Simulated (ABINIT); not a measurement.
Entries from a set of simulations; values are calculated unless marked as measured.

```
! title: BeTlI3 (Pm-3m): zone-centre phonons
! method: DFT PBEsol, scalar-relativistic, plane waves, PseudoDojo norm-conserving pseudopotentials
! program: ABINIT 10.8.3
! settings of one run: cutoff 38 Ha, 6×6×6 k-mesh, nonlocal form spherical harmonics, Gaussian occupations, smearing width 0.001 Ha, q point (0, 0, 0), tolvrs 1.00e-10
! notes: The structure was built from a prototype and need not be the compound’s stable phase. Spin-orbit coupling is left out, which can matter for the heavy elements here. The gap is closed at this level, which can be the usual underestimate of semilocal functionals and leaves polar modes without their LO-TO splitting; the narrow smearing kept for a small-gap crystal asks for a denser k mesh than was used.
! space group after relaxation: Pm-3m
! volume per atom: 30.2 Å³
! highest optical zone-centre mode (no LO-TO term): 96.1 cm⁻¹
! lowest optical zone-centre mode: -231.8 cm⁻¹
! imaginary optical modes at the zone centre (no q mesh in this session): yes
CELL_PARAMETERS angstrom
5.32606 0.00000 0.00000
0.00000 5.32606 0.00000
0.00000 0.00000 5.32606
ATOMIC_POSITIONS crystal
Tl 0.00000 0.00000 0.00000
Be 0.50000 0.50000 0.50000
I 0.50000 0.50000 0.00000
I 0.50000 0.00000 0.50000
I 0.00000 0.50000 0.50000
```

Wall times in the study that this comes from, which may hold more runs than are used here (ABINIT, PBEsol, BeTlI3, 5 atoms), on shared hosts:

| run | k-mesh | cutoff | hardware | wall time |
| --- | --- | --- | --- | --- |
| single point | 4×4×4 | 38 Ha | 4 MPI ranks of Arm Neoverse V2 | 31 s |
| relax cell and atoms | 4×4×4 | 38 Ha | 4 MPI ranks of Arm Neoverse V2 | 2.4 min |
| relax cell and atoms | 6×6×6 | 47 Ha | 4 MPI ranks of Arm Neoverse V2 | 5.1 min |
| single point | 6×6×6 | 38 Ha | 4 MPI ranks of Arm Neoverse V2 | 67 s |
| zone-centre linear response | 6×6×6 | 38 Ha | 4 MPI ranks of Arm Neoverse V2 | 8.7 min |
| zone-centre analysis | 6×6×6 | 38 Ha | 1 thread of Arm Neoverse V2 | 0.52 s |

Each time is that of one step. Some steps read the files of earlier runs, which need not all be listed here.

[Host names and launcher messages were left out of these logs when they were recorded.]

[Logs are printed without paths, hosts, clocks, repeated set-up lines and the standing remarks that a program may print on its own settings, such as how far it seeks lower states.]

[Hosts, paths, dates, database ids (printed as entryN), source tags and the programs' standing remarks are cut or masked in the printed files.]
